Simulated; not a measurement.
# 4-layer 1T-ZnBr2 (AA) in a perpendicular field, part 3 of 3

What dipole does a perpendicular field induce in the 4-layer 1T-ZnBr2 (AA), and does the gap follow? A positive field points along +c.

Plane-wave DFT, PBE-D3(BJ), built-in PAW (set soft_1); PAW set soft_1.

So far, gap on the k-mesh (eV): step 2 (relaxing the slab) 3.27; step 3 (single point, field 0) 3.26; step 4 (single point, field 0.1 V/Å) 2.96; step 5 (single point, field -0.1 V/Å) 2.96; step 6 (atoms held, field 0.2 V/Å) 2.49.

## (7) Single point, field 0.3 V/Å

Contents of input.yaml:

```yaml
crystal:
  lattice:
    - [3.7439395846, 0.0, 0.0]
    - [-1.8719697923, 3.2423467905, 0.0]
    - [0.0, 0.0, 39.657218522]
  atoms:
    - { symbol: Br, position: [0.6666666667, 0.3333333333, 0.226944812] }
    - { symbol: Zn, position: [0.0, 0.0, 0.2645711244] }
    - { symbol: Br, position: [0.3333333333, 0.6666666667, 0.3020679235] }
    - { symbol: Br, position: [0.6666666667, 0.3333333333, 0.3840957347] }
    - { symbol: Zn, position: [0.0, 0.0, 0.4215797978] }
    - { symbol: Br, position: [0.3333333333, 0.6666666667, 0.4590616774] }
    - { symbol: Br, position: [0.6666666667, 0.3333333333, 0.5409383226] }
    - { symbol: Zn, position: [0.0, 0.0, 0.5784202022] }
    - { symbol: Br, position: [0.3333333333, 0.6666666667, 0.6159042653] }
    - { symbol: Br, position: [0.6666666667, 0.3333333333, 0.6979320765] }
    - { symbol: Zn, position: [0.0, 0.0, 0.7354288756] }
    - { symbol: Br, position: [0.3333333333, 0.6666666667, 0.773055188] }
kpoints:
  mp_grid: { grid: [18, 18, 1] }
  band_path:
    path: [[0, 0, 0], [0.5, 0, 0], [0.33333333, 0.33333333, 0], [0, 0, 0]]
    npoints: 16
hamiltonian:
  xc: pbe
  dispersion: d3bj
  pseudopotentials: { kind: paw, paw: { folder: soft_1 } }
scf:
  occupations: { method: fermi_dirac, width: 0.02585 }
  convergence: { dr2_threshold: 1.0e-10 }
efield:
  axis: 3
  dipole_correction: true
  ramp_position: 0.97
  ramp_width: 0.06
  amplitude: 0.3
output:
  write_potential: true
  write_density: true
  volumetric_format: npy
```

Command:

```bash
dft run input.yaml --threads 4 --pin off --max-ram 12288MiB --backend cpu --events-out ev --progress --plain --runs-dir out
```

Numbers of over 12 decimals in the logs are rounded to 6 here.

What it wrote:

```text
[...]
Crystal: 12 atoms, lattice volume = 481.405 Å³
Basis set: ecut = 420 eV, 9457 PW (Γ)
Bands: 64, of which v1, the nominal top of the filled ones, is band 52 counted from 1 (51 counted from 0)
Symmetry: 6 space group operations
k-points: 37 of 324 (time reversal used)
[...]
k-point 0: bands = [... 48 lower, 0.1097, 0.1097, 0.4249, 0.4249, 2.5043, 3.1979, 3.7367, 4.3182, ... 8 higher]
  k-point 1: bands = [... 48 lower, -0.0472, 0.0548, 0.3237, 0.4334, 2.6452, 3.3207, 3.8488, 4.4118, ... 8 higher]
  k-point 2: bands = [... 48 lower, -0.1268, -0.0551, 0.0513, 0.4380, 2.9694, 3.5929, 4.0997, 4.6220, ... 8 higher]
  k-point 36: bands = [... 48 lower, -0.7327, -0.6756, -0.1830, -0.1120, 3.1615, 3.6978, 4.1991, 4.7553, ... 8 higher]
[key lines of the parts left out:]
SCF converged after 13 iterations
Free energy (F): -35554.501381 eV
Fermi energy:    1.452564 eV
Dipole field:    D = 0.138680 V/Å  (p = 0.368947 e·Å, saw-weighted, corrected)
```

Wall time 50 s (4 threads of Intel Xeon Platinum 8375C at 2.90GHz (Ice Lake), shared host); peak memory 1.7 GiB.

The dipole is 0.369 e·Å, and the gap 1.990 eV.

## (8) Response, atoms held

This step: plane-wave DFT, PBE-D3(BJ), built-in PAW (set soft_1); response to a field along the normal, atoms held; PAW set soft_1.

The dipoles give the slope, and the difference of two potentials shows where the field is screened.

This step gave:

- equivalent conductor thickness p/(ε₀AE): 18.32 Å
- distance between the outer atoms: 21.66 Å

Dipole of the cell against applied field:

```
applied field (V/Å)  dipole of the cell (e·Å)
             -0.100                    -0.123
              0.000                         0
              0.100                     0.123
              0.200                     0.246
              0.300                     0.369
```

Local field over the applied field, running mean. From the potentials at -0.1 and 0.1 V/Å; running mean over 2.8 Å. Table of local field over applied field by z:

```
z (Å)  local field over applied field
    5                           0.997
    6                           0.969
    7                           0.812
    8                           0.509
    9                           0.247
   10                           0.151
   11                           0.152
   12                           0.239
   13                           0.393
   14                           0.412
   15                           0.271
   16                           0.161
   17                           0.143
   18                           0.209
   19                           0.363
   20                           0.421
   21                           0.307
   22                           0.176
   23                           0.140
   24                           0.186
   25                           0.328
   26                           0.425
   27                           0.345
   28                           0.197
   29                           0.142
   30                           0.169
   31                           0.318
   32                           0.619
   33                           0.889
   34                           0.985
   35                           0.999
```

The induced electron density oscillates, so the rows of the table below give means over windows of 2.94 Å about each position, cut where the curve ends. Its maxima inside the range that stand out by 2 % of the span (Å: e/Å³ per V/Å): 8.1: 0.00362, 11.0: 0.00150, 14.4: 0.00307, 17.3: 0.00145, 20.6: 0.00308, 23.5: 0.00148, 26.7: 0.00305, 29.7: 0.00151. Its minima: 10.0: -0.00151, 12.9: -0.00305, 16.2: -0.00148, 19.1: -0.00308, 22.3: -0.00145, 25.3: -0.00307, 28.6: -0.00150, 31.6: -0.00362.

Electrons, planar mean, per unit field. Table of induced electron density by z; means over each step:

| z (Å) | induced electron density (e/Å³ per V/Å) |
| --- | --- |
| 5.58 | 1.7e-4 |
| 8.52 | 0.00139 |
| 11.46 | -5.3e-4 |
| 14.40 | 6.8e-4 |
| 17.34 | -3.4e-4 |
| 20.28 | 3.7e-4 |
| 23.22 | -1.6e-4 |
| 26.16 | 8.2e-5 |
| 29.10 | 3.5e-5 |
| 32.04 | -0.00168 |
| 34.98 | -3.6e-5 |

The smaller of the gaps on the path and on the k-mesh, counted as 0 under 0.03 eV; in a wide-gap layer a fall can come from a state in the tilted vacuum. Gap against applied field:

```csv
applied field (V/Å),gap (eV)
-0.100,2.96
0.000,3.26
0.100,2.96
0.200,2.49
0.300,1.99
```

By hand: between -0.1 and 0.1 V/Å the dipole changes by 0.2459 e·Å, a slope of 1.229 e·Å²/V. A perfect conductor of thickness t has p = ε₀AEt, so t = 180.95 × 1.229 / 12.139 = 18.32 Å (e/ε₀ = 180.95 V·Å, A in Å²).

The induced dipole is that of a conductor 18.32 Å thick.

## (9) Results

```yaml
gap_without_field: 3.26 eV
ionisation_energy_upper_face: 6.96 eV
electron_affinity_upper_face: 3.70 eV
equivalent_conductor_thickness_atoms_held: 18.3 Å
```

What this shows: The induced dipole equals that of a perfect conductor 18.32 Å thick, while the outer atoms lie 21.66 Å apart; an out-of-plane ε follows only once a thickness t is chosen, by 1 − 1/ε = 18.32 Å / t. The gap goes from 3.26 eV to 1.99 eV at 0.3 V/Å. In a field the lowest empty level of a wide-gap layer can be a state in the vacuum, whose place depends on the cell. With the field reversed the gap is 2.96 eV at -0.1 V/Å. Semilocal functionals give gaps that are too small, and excitons are not included. Spin-orbit coupling is left out.

[Logs are printed without paths, hosts, clocks, repeated set-up lines and the standing remarks that a program may print on its own settings, such as how far it seeks lower states.]

[Hosts, paths, dates, database ids (printed as entryN), source tags and the programs' standing remarks are cut or masked in the printed files.]

[Maps of the electrostatic potential energy from the program leave out the sawtooth potential of an applied field or a dipole correction, so their vacuum need not be flat; planar profiles and work functions include it.]
